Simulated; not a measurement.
# Simulated STM of Ir(211), part 2 of 4

Aim: Tersoff-Hamann images and vacuum spectra of Ir(211).

Plane-wave DFT, PBE-D3(BJ), built-in PAW (the session's first sound run).

So far, work function, upper face (eV): step 2 (relaxing the slab) 5.28.

### Step 3. Band densities for the images

This step: plane-wave DFT, PBE-D3(BJ), built-in PAW; Tersoff-Hamann images.

In the Tersoff-Hamann model the current follows the density of the states between the Fermi level and the bias, at the tip's place. That density is a faint tail, so the mesh is dense, empty bands are added and converged tightly, and narrow windows give the spectrum.

input.yaml reads:

```yaml
crystal:
  lattice:
    - [2.71529004, 0.0, 0.0]
    - [0.0, 6.6510751, 0.0]
    - [0.0, 0.0, 25.6222038946]
  atoms:
    - { symbol: Ir, position: [0.5, 0.0, 0.3317435157] }
    - { symbol: Ir, position: [0.0, 0.66666667, 0.3623356038] }
    - { symbol: Ir, position: [0.5, 0.33333333, 0.3929276918] }
    - { symbol: Ir, position: [0.0, 0.0, 0.4235197799] }
    - { symbol: Ir, position: [0.5, 0.6621602719, 0.4536686751] }
    - { symbol: Ir, position: [0.0, 0.3289991364, 0.4843520939] }
    - { symbol: Ir, position: [0.5, -0.00043648, 0.5151358673] }
    - { symbol: Ir, position: [0.0, 0.668121397, 0.5435693725] }
    - { symbol: Ir, position: [0.5, 0.3291112517, 0.5747933119] }
    - { symbol: Ir, position: [0.0, -0.003784866, 0.6096071779] }
    - { symbol: Ir, position: [0.5, 0.6650615944, 0.6344654177] }
    - { symbol: Ir, position: [0.0, 0.3414816946, 0.6626750796] }
kpoints:
  mp_grid: { grid: [22, 10, 1] }
hamiltonian:
  xc: pbe
  dispersion: d3bj
scf:
  occupations: { method: fermi_dirac, width: 0.05 }
  convergence: { dr2_threshold: 1.0e-09 }
  n_extra_bands: 25
efield:
  axis: 3
  dipole_correction: true
  ramp_position: 0.97
  ramp_width: 0.06
output:
  band_densities:
    - { e_range: [-0.1, 0] }
    - { e_range: [-0.5, 0] }
    - { e_range: [-1.0, 0] }
    - { e_range: [0, 0.1] }
    - { e_range: [0, 0.5] }
    - { e_range: [0, 1.0] }
    - { e_range: [-2.0, -1.8] }
    - { e_range: [-1.8, -1.6] }
    - { e_range: [-1.6, -1.4] }
    - { e_range: [-1.4, -1.2] }
    - { e_range: [-1.2, -1.0] }
    - { e_range: [-1.0, -0.8] }
    - { e_range: [-0.8, -0.6] }
    - { e_range: [-0.6, -0.4] }
    - { e_range: [-0.4, -0.2] }
    - { e_range: [-0.2, 0.0] }
    - { e_range: [0.0, 0.2] }
    - { e_range: [0.2, 0.4] }
    - { e_range: [0.4, 0.6] }
    - { e_range: [0.6, 0.8] }
    - { e_range: [0.8, 1.0] }
    - { e_range: [1.0, 1.2] }
    - { e_range: [1.2, 1.4] }
    - { e_range: [1.4, 1.6] }
    - { e_range: [1.6, 1.8] }
    - { e_range: [1.8, 2.0] }
  band_residual_tolerance: 0.0001
  dos: { projected: true, e_range: [-5, 4] }
  write_potential: true
  write_density: true
  volumetric_format: npy
```

Run with:

```
$ dft run input.yaml --threads 4 --pin off --max-ram 6144MiB --backend cpu --events-out ev --progress --plain --runs-dir out
```

Numbers of over 12 decimals in the logs are rounded to 6 here.

The program printed:

```text
[...]
Crystal: 12 atoms, lattice volume = 462.727 Å³
Basis set: ecut = 420 eV, 9099 PW (Γ)
Bands: 127, of which v1, the nominal top of the filled ones, is band 102 counted from 1 (101 counted from 0)
Symmetry: 2 space group operations
[...]
k-points: 72 of 220 (time reversal used)
[...]
SCF iter   1: F=—  HF=-143224.132157 eV  |F-HF|=—  |Δ(HF+E_count)|=         —  Δρ=8.79e-3  dr2=3.08e0  ethr=1.77e-3  p=-0.009 e·Å  D=-3.59e-3 V/Å  ΔV_dip=0.09 eV  dr2_dipole=2.46e-1  V_vac-E_F(+/−)=4.99/4.89 eV  ⟨swp⟩=7.6  Hψ=38017  notcnv=0  defer=452
[...]
SCF iter  11: F=-143224.071435 eV  HF=-143224.071435 eV  |F-HF|=3.49e-10  |Δ(HF+E_count)|=   6.66e-9  Δρ=2.30e-7  dr2=4.72e-10  ethr=1.00e-12  p=-0.002 e·Å  D=-6.66e-4 V/Å  ΔV_dip=0.02 eV  dr2_dipole=1.49e-12  V_vac-E_F(+/−)=5.28/5.27 eV  ⟨swp⟩=20.4  Hψ=37072  notcnv=0
SCF 1 converged in 11 iterations: F = -143224.071435 eV  dr2 = 4.72e-10
[...]
NSCF: frozen V_eff on 26 k-points
efield: sawtooth ramp at fractional position 0.9700 (kept from the solve that this one continues, or follows in the run), width 0.0600; the density the first Hamiltonian is built on has a dipole p = -0.002 e·Å; the dipole correction subtracts the counter field D = -6.66e-4 V/Å, which shifts the + side's vacuum level by +0.02 eV against the − side's; the planar-averaged density in the ramp window peaks in size at 2.3e-6 e/Å³
[...]
SCF converged after 11 iterations
Free energy (F): -143224.071435 eV
[...]
Internal energy: -143223.958734 eV  (E = F + TS)
E sigma→0 (E₀):  -143224.015085 eV
Entropy (-TS):   -0.112701 eV (-9.392 meV/atom)
Fermi energy:    6.085406 eV
Dipole field:    D = -0.000664 V/Å  (p = -0.001699 e·Å, saw-weighted, corrected)
Work function:   Φ+ = 5.2822 eV   Φ− = 5.2651 eV
[...]
--- Band table (eV; the first three rows and the last of 72) ---
  k-point 0: bands = [... 98 lower, 5.2782, 5.3704, 5.4741, 5.6928, 5.7599, 6.0662, 6.0920, 6.3279, ... 21 higher]
  k-point 1: bands = [... 98 lower, 5.3593, 5.3819, 5.5133, 5.7517, 5.7688, 6.0266, 6.1465, 6.3497, ... 21 higher]
  k-point 2: bands = [... 98 lower, 5.4135, 5.4603, 5.5898, 5.7105, 5.9085, 5.9887, 6.0134, 6.3017, ... 21 higher]
  k-point 71: bands = [... 98 lower, 6.3830, 6.4221, 6.8391, 6.8645, 6.9645, 7.0510, 7.2304, 7.2734, ... 21 higher]
--- Band densities, each state counted as filled ---
  window                                       electrons  max residual (eV)  cut levels
  e_range: [-0.1, 0]                            1.490909             4.5e-6           0
  e_range: [-0.5, 0]                            6.954545             4.5e-6           0
  e_range: [-1, 0]                             14.809091             4.5e-6           0
  e_range: [0, 0.1]                             1.400000             1.8e-5           0
  e_range: [0, 0.5]                             7.190909             4.8e-5           0
  e_range: [0, 1]                              15.790909             4.8e-5           0
  e_range: [-2, -1.8]                           3.036364             2.1e-6           0
  e_range: [-1.8, -1.6]                         2.881818             2.1e-6           0
  e_range: [-1.6, -1.4]                         2.890909             2.0e-6           0
  e_range: [-1.4, -1.2]                         2.927273             1.9e-6           0
  e_range: [-1.2, -1]                           2.481818             2.3e-6           0
  e_range: [-1, -0.8]                           3.018182             2.3e-6           0
  e_range: [-0.8, -0.6]                         2.936364             2.3e-6           0
  e_range: [-0.6, -0.4]                         3.154545             2.5e-6           0
  e_range: [-0.4, -0.2]                         2.827273             2.6e-6           0
  e_range: [-0.2, 0]                            2.872727             4.5e-6           0
  e_range: [0, 0.2]                             2.527273             2.9e-5           0
  e_range: [0.2, 0.4]                           2.927273             4.8e-5           0
  e_range: [0.4, 0.6]                           3.363636             3.4e-5           0
  e_range: [0.6, 0.8]                           3.663636             3.3e-5           0
  e_range: [0.8, 1]                             3.309091             3.3e-5           0
  e_range: [1, 1.2]                             2.772727             3.3e-5           0
  e_range: [1.2, 1.4]                           1.845455             3.3e-5           0
  e_range: [1.4, 1.6]                           1.272727             3.4e-5           0
  e_range: [1.6, 1.8]                           0.690909             3.4e-5           0
  e_range: [1.8, 2]                             0.727273             3.1e-5           0
```

The job ended after 3.3 min (4 threads of AMD EPYC 7R13 (Zen 3), shared host; peak memory 4.4 GiB; 13 min of CPU time).

Reading the cycles: dr2 is the Hartree energy of the density residual (eV), the measure of convergence; HF is the Harris–Foulkes estimate of the energy, which meets the free energy F at convergence.

Numbers from this step:

```
energy at zero smearing   : -143224.0151 eV
work function, upper face : 5.282 eV
dipole along the normal   : -0.001699 e·Å
decay constant at -0.1 V  : 1.265 Å⁻¹
decay constant at -0.5 V  : 1.272 Å⁻¹
decay constant at -1 V    : 1.293 Å⁻¹
decay constant at +0.1 V  : 1.214 Å⁻¹
decay constant at +0.5 V  : 1.226 Å⁻¹
decay constant at +1 V    : 1.184 Å⁻¹
```

Tip height over the top atom over a1 and a2. Constant current at the density 1.346e-04 e/Å^3, sample bias +0.1 V.

Values in Å, 12 rows by 16 columns, each cell a mean:
```
1.74 1.73 1.73 1.72 1.71 1.69 1.68 1.68 1.67 1.68 1.68 1.70 1.71 1.72 1.73 1.74
1.62 1.62 1.63 1.64 1.66 1.68 1.69 1.70 1.70 1.70 1.69 1.68 1.66 1.64 1.63 1.62
1.69 1.70 1.72 1.75 1.79 1.82 1.84 1.85 1.86 1.85 1.83 1.81 1.78 1.75 1.72 1.69
1.78 1.79 1.81 1.85 1.89 1.92 1.94 1.95 1.96 1.95 1.94 1.91 1.88 1.84 1.81 1.78
2.01 2.01 2.02 2.03 2.04 2.05 2.06 2.07 2.07 2.07 2.06 2.05 2.04 2.03 2.02 2.01
2.41 2.41 2.40 2.39 2.38 2.36 2.35 2.35 2.34 2.35 2.36 2.37 2.38 2.39 2.40 2.41
2.72 2.72 2.71 2.70 2.68 2.67 2.66 2.65 2.64 2.65 2.66 2.67 2.69 2.70 2.71 2.72
2.88 2.87 2.87 2.86 2.84 2.83 2.82 2.81 2.81 2.81 2.82 2.83 2.85 2.86 2.87 2.88
2.90 2.89 2.89 2.88 2.87 2.85 2.84 2.84 2.83 2.84 2.84 2.86 2.87 2.88 2.89 2.90
2.78 2.78 2.77 2.76 2.75 2.74 2.72 2.72 2.71 2.72 2.73 2.74 2.75 2.76 2.77 2.78
2.51 2.51 2.50 2.49 2.47 2.46 2.45 2.44 2.43 2.44 2.45 2.46 2.48 2.49 2.50 2.51
2.07 2.07 2.06 2.04 2.02 2.00 1.98 1.97 1.97 1.97 1.99 2.01 2.03 2.05 2.06 2.07
```
Columns: a1 from 0 to 0.95; rows upwards: a2 from 0 to 0.978.

Tip height over the top atom over a1 and a2. Constant current at the density 3.844e-06 e/Å^3, sample bias +0.1 V.

Values in Å, 12 rows by 16 columns, each cell a mean:
```
3.61 3.61 3.61 3.60 3.60 3.60 3.60 3.60 3.60 3.60 3.60 3.60 3.60 3.61 3.61 3.61
3.40 3.40 3.40 3.40 3.40 3.40 3.41 3.41 3.41 3.41 3.41 3.40 3.40 3.40 3.40 3.40
3.38 3.38 3.38 3.39 3.39 3.39 3.40 3.40 3.40 3.40 3.40 3.39 3.39 3.39 3.38 3.38
3.53 3.53 3.53 3.53 3.53 3.54 3.54 3.54 3.54 3.54 3.54 3.54 3.53 3.53 3.53 3.53
3.77 3.77 3.77 3.77 3.77 3.77 3.76 3.76 3.76 3.76 3.76 3.77 3.77 3.77 3.77 3.77
4.00 4.00 4.00 4.00 4.00 3.99 3.99 3.99 3.99 3.99 3.99 3.99 4.00 4.00 4.00 4.00
4.17 4.17 4.17 4.17 4.17 4.16 4.16 4.16 4.16 4.16 4.16 4.16 4.17 4.17 4.17 4.17
4.26 4.26 4.26 4.26 4.26 4.26 4.25 4.25 4.25 4.25 4.25 4.26 4.26 4.26 4.26 4.26
4.28 4.27 4.27 4.27 4.27 4.27 4.27 4.26 4.26 4.26 4.27 4.27 4.27 4.27 4.27 4.27
4.21 4.20 4.20 4.20 4.20 4.20 4.19 4.19 4.19 4.19 4.19 4.20 4.20 4.20 4.20 4.21
4.05 4.05 4.05 4.05 4.04 4.04 4.04 4.04 4.04 4.04 4.04 4.04 4.05 4.05 4.05 4.05
3.82 3.82 3.82 3.81 3.81 3.81 3.81 3.80 3.80 3.80 3.81 3.81 3.81 3.81 3.82 3.82
```
Columns: a1 from 0 to 0.95; rows upwards: a2 from 0 to 0.978.

Tip height over the top atom over a1 and a2. Constant current at the density 8.726e-05 e/Å^3, sample bias -0.1 V.

Values in Å, 12 rows by 16 columns, each cell a mean:
```
1.75 1.75 1.73 1.70 1.66 1.63 1.59 1.56 1.55 1.57 1.60 1.63 1.68 1.71 1.73 1.75
1.65 1.66 1.66 1.67 1.69 1.70 1.70 1.71 1.71 1.71 1.70 1.69 1.68 1.67 1.66 1.66
1.76 1.78 1.80 1.83 1.87 1.90 1.93 1.94 1.94 1.94 1.92 1.90 1.86 1.83 1.80 1.77
1.93 1.94 1.96 2.00 2.04 2.06 2.09 2.10 2.10 2.10 2.08 2.06 2.02 1.99 1.96 1.93
2.20 2.20 2.21 2.22 2.24 2.25 2.26 2.27 2.27 2.27 2.26 2.25 2.23 2.22 2.21 2.20
2.52 2.51 2.51 2.51 2.50 2.50 2.50 2.50 2.50 2.50 2.50 2.50 2.51 2.51 2.51 2.51
2.74 2.74 2.74 2.73 2.72 2.71 2.70 2.70 2.69 2.70 2.70 2.71 2.72 2.73 2.74 2.74
2.85 2.85 2.84 2.83 2.82 2.81 2.80 2.80 2.79 2.80 2.80 2.81 2.83 2.84 2.84 2.85
2.85 2.85 2.84 2.83 2.81 2.80 2.79 2.78 2.78 2.78 2.79 2.80 2.82 2.83 2.84 2.85
2.73 2.72 2.71 2.70 2.68 2.66 2.65 2.64 2.64 2.64 2.65 2.67 2.69 2.70 2.72 2.72
2.47 2.46 2.45 2.43 2.40 2.38 2.35 2.34 2.33 2.34 2.36 2.38 2.41 2.43 2.45 2.46
2.05 2.04 2.03 2.00 1.95 1.91 1.87 1.83 1.82 1.84 1.87 1.92 1.97 2.00 2.03 2.05
```
Columns: a1 from 0 to 0.95; rows upwards: a2 from 0 to 0.978.

Tip height over the top atom over a1 and a2. Constant current at the density 1.806e-05 e/Å^3, sample bias -1 V.

Ten even steps from '_' (3.39 Å) to '@' (4.25 Å):
```
::::::::::::::::::::::::::::::::::::::::
________________________________________
________________________________________
________________________________________
________________..........______________
::::::::::::::::::::::::::::::::::::::::
----------------------------------------
========================================
++++++++++++++++++++++++++++++++++++++++
########################################
%%%%%%%%%%%%%%%%%%%%%%%%%%%%%%%%%%%%%%%%
%%%%%%%%%%%%%%%%%%%%%%%%%%%%%%%%%%%%%%%%
@@@@@@@@@@@@@@@@@@@@@@@@@@@@@@@@@@@@@@@@
@@@@@@@@@@@@@@@@@@@@@@@@@@@@@@@@@@@@@@@@
@@@@@@@@@@@@@@@@@@@@@@@@@@@@@@@@@@@@@@@@
@@@@@@@@@@@@@@@@@@@@@@@@@@@@@@@@@@@@@@@@
@@@@@@@@@@@@@@@@@@@@@@@@@@@@@@@@@@@@@@@@
@@@@@@@@@@@@@@@@@@@@@@@@@@@@@@@@@@@@@@@@
%%%%%%%%%%%%%%%%%%%%%%%%%%%%%%%%%%%%%%%%
########################################
****************************************
========================================
--------------::::::::::::::------------
```
Columns: a1 from 0 to 0.95; rows upwards: a2 from 0 to 0.978.

Density over a1 and a2. Constant height 4 Å over the top atom, sample bias +1 V.

Ten even steps from '_' (0.74 × 1e-5 e/Å³) to '@' (6.17 × 1e-5 e/Å³):
```
________________________________________
________________________________________
________________________________________
________________________________________
________________________________________
________________________________________
________________________________________
........................................
::::::::::::::::::::::::::::::::::::::::
----------------------------------------
++++++++==========================++++++
****************************************
%%%%%%%%##########################%%%%%%
@@@@@@@@@@%%%%%%%%%%%%%%%%%%%%%%@@@@@@@@
@@@@@@@@@@@@@@@@@@%%%%%%@@@@@@@@@@@@@@@@
@@@@@@@@@@@@@@@@@@%%%%%%@@@@@@@@@@@@@@@@
@@@@@@@@%%%%%%%%%%%%%%%%%%%%%%%%%%@@@@@@
########################################
****************++++++++++**************
========================================
----------------------------------------
::::::::::::::::::::..::::::::::::::::::
........................................
```
Columns: a1 from 0 to 0.95; rows upwards: a2 from 0 to 0.978.

The local density of states 4 A over the top atom by energy, zero at the Fermi level; values in e/(Å³ eV):

```csv
energy (eV),mean over the cell,over Ir (atom 12)
-1.90,4.8e-6,6.9e-6
-1.70,4.0e-6,5.9e-6
-1.50,4.0e-6,7.1e-6
-1.30,6.6e-6,1.1e-5
-1.10,8.5e-6,1.6e-5
-0.90,1.1e-5,2.1e-5
-0.70,1.4e-5,2.7e-5
-0.50,2.3e-5,4.7e-5
-0.30,2.0e-5,4.0e-5
-0.10,2.2e-5,4.4e-5
-0.05,2.0e-5,4.1e-5
0.05,3.8e-5,8.0e-5
0.10,2.5e-5,5.4e-5
0.30,1.9e-5,3.9e-5
0.50,3.2e-5,6.9e-5
0.70,3.3e-5,7.4e-5
0.90,3.6e-5,7.4e-5
1.10,2.4e-5,4.8e-5
1.30,2.5e-5,4.7e-5
1.50,3.9e-5,7.3e-5
1.70,6.2e-5,1.1e-4
1.90,5.3e-5,9.4e-5
```

States from 0 to 0.1 eV. The planar mean of the window's density by height over the top atom:

```csv
height over the top atom (Å),planar mean of the window's density (e/Å³)
1.50,0.00121
1.75,7.2e-4
2.00,4.2e-4
2.25,2.4e-4
2.50,1.3e-4
2.75,7.6e-5
3.00,4.2e-5
3.25,2.3e-5
3.50,1.3e-5
3.75,7.1e-6
4.00,3.8e-6
4.25,2.1e-6
4.50,1.1e-6
4.75,6.1e-7
5.00,3.3e-7
5.25,1.8e-7
5.50,9.6e-8
5.75,5.2e-8
6.00,2.8e-8
6.25,1.5e-8
6.50,8.1e-9
6.75,4.4e-9
7.00,2.4e-9
```

Projected DOS per atom over height of the atomic layer and energy from the Fermi level. Layers: Ir Ir Ir Ir Ir Ir Ir Ir Ir Ir Ir Ir from below.

Ten even steps from '_' (0.18 states/eV) to '@' (2.03 states/eV), each cell a mean:
```
________________________
________________________
________________________
________________________
________________________
______________________..
------::::::::::--------
++++++****##******++++++
##**++******##****++****
##++++==------====++++**
@@**++==--------==++++%%
@@##++====----====****%%
****==--==--====--++++++
@@++++--========--++++##
@@++**====--======****@@
##++++------------++++##
%%%%++--------==--**##%%
##%%%%******##**++%%%%%%
**##@@**##@@%%##**%%****
==++++++++++**++==**++==
==++====++==++**==++++==
==++==++++++++++++==**==
```
Columns: height of the atomic layer (Å) from 8.5 to 17.0 (not evenly spaced); rows upwards: energy from the Fermi level (eV) from -4.97 to 3.92.

Band density in the cb plane at fractional x = 0.000, with atoms of Ir within 0.2 Å of it.

Values in units of 1e-2 Å⁻³, 10 rows by 16 columns, each cell a mean:
```
0.0 0.2 0.2 0.2 1.7 2.2 0.1 0.1 0.3 2.6 1.9 0.3 0.0 0.0 0.0 0.0
0.0 0.1 0.2 0.4 0.3 0.3 0.0 0.3 0.4 0.5 0.3 0.1 0.0 0.0 0.0 0.0
0.0 0.1 1.2 2.6 1.0 0.1 0.1 1.8 1.8 0.1 0.1 0.1 0.0 0.0 0.0 0.0
0.0 0.1 2.3 3.3 1.2 0.2 0.1 1.5 2.4 0.2 0.2 0.1 0.0 0.0 0.0 0.0
0.0 0.1 0.8 0.9 0.2 0.1 0.1 0.6 0.8 0.1 0.1 0.3 0.1 0.0 0.0 0.0
0.0 0.0 0.1 0.1 0.1 0.3 1.2 0.4 0.1 0.1 2.5 2.5 0.6 0.0 0.0 0.0
0.0 0.0 0.1 0.1 0.1 0.6 2.5 1.1 0.1 0.1 3.9 4.5 1.1 0.1 0.0 0.0
0.0 0.1 0.1 0.1 0.1 0.3 1.4 0.7 0.1 0.1 1.3 2.6 0.8 0.0 0.0 0.0
0.0 0.2 0.2 0.1 0.7 0.7 0.2 0.1 0.1 0.7 0.6 0.5 0.2 0.0 0.0 0.0
0.0 0.3 0.3 0.3 2.5 2.4 0.1 0.1 0.4 3.2 2.5 0.4 0.1 0.0 0.0 0.0
```
Columns run along c (16.0 Å, from fractional 0.23 to 0.86 of the cell), rows up along b (6.7 Å). Atoms in or near the plane, at fractional coordinates: Ir at (0.36, 0.67), Ir at (0.42, 0.00), Ir at (0.48, 0.33), Ir at (0.54, 0.67), Ir at (0.61, 0.00), Ir at (0.66, 0.34).

Band density in the cb plane at fractional x = 0.000, with atoms of Ir within 0.2 Å of it.

Values in Å⁻³, 10 rows by 16 columns, each cell a mean:
```
0.00 0.01 0.01 0.01 0.08 0.11 0.01 0.01 0.01 0.13 0.10 0.01 0.00 0.00 0.00 0.00
0.00 0.01 0.01 0.02 0.02 0.02 0.00 0.01 0.02 0.03 0.01 0.00 0.00 0.00 0.00 0.00
0.00 0.01 0.08 0.15 0.04 0.01 0.01 0.08 0.08 0.01 0.01 0.01 0.00 0.00 0.00 0.00
0.00 0.01 0.10 0.18 0.07 0.01 0.00 0.07 0.11 0.01 0.01 0.01 0.00 0.00 0.00 0.00
0.00 0.00 0.03 0.05 0.02 0.00 0.01 0.03 0.04 0.01 0.01 0.01 0.01 0.00 0.00 0.00
0.00 0.00 0.00 0.01 0.00 0.02 0.06 0.02 0.00 0.00 0.13 0.13 0.03 0.00 0.00 0.00
0.00 0.00 0.00 0.01 0.01 0.02 0.11 0.04 0.01 0.01 0.20 0.23 0.05 0.00 0.00 0.00
0.00 0.00 0.01 0.00 0.01 0.01 0.07 0.03 0.00 0.00 0.07 0.14 0.04 0.00 0.00 0.00
0.00 0.01 0.01 0.01 0.03 0.03 0.01 0.01 0.01 0.04 0.03 0.03 0.01 0.00 0.00 0.00
0.00 0.01 0.02 0.01 0.11 0.10 0.01 0.01 0.02 0.16 0.11 0.02 0.00 0.00 0.00 0.00
```
Columns run along c (16.0 Å, from fractional 0.23 to 0.86 of the cell), rows up along b (6.7 Å). Atoms in or near the plane, at fractional coordinates: Ir at (0.36, 0.67), Ir at (0.42, 0.00), Ir at (0.48, 0.33), Ir at (0.54, 0.67), Ir at (0.61, 0.00), Ir at (0.66, 0.34).

[end of part 2 of 4]

[Logs are printed without paths, hosts, clocks, repeated set-up lines and the standing remarks that a program may print on its own settings, such as how far it seeks lower states.]

[Hosts, paths, dates, database ids (printed as entryN), source tags and the programs' standing remarks are cut or masked in the printed files.]
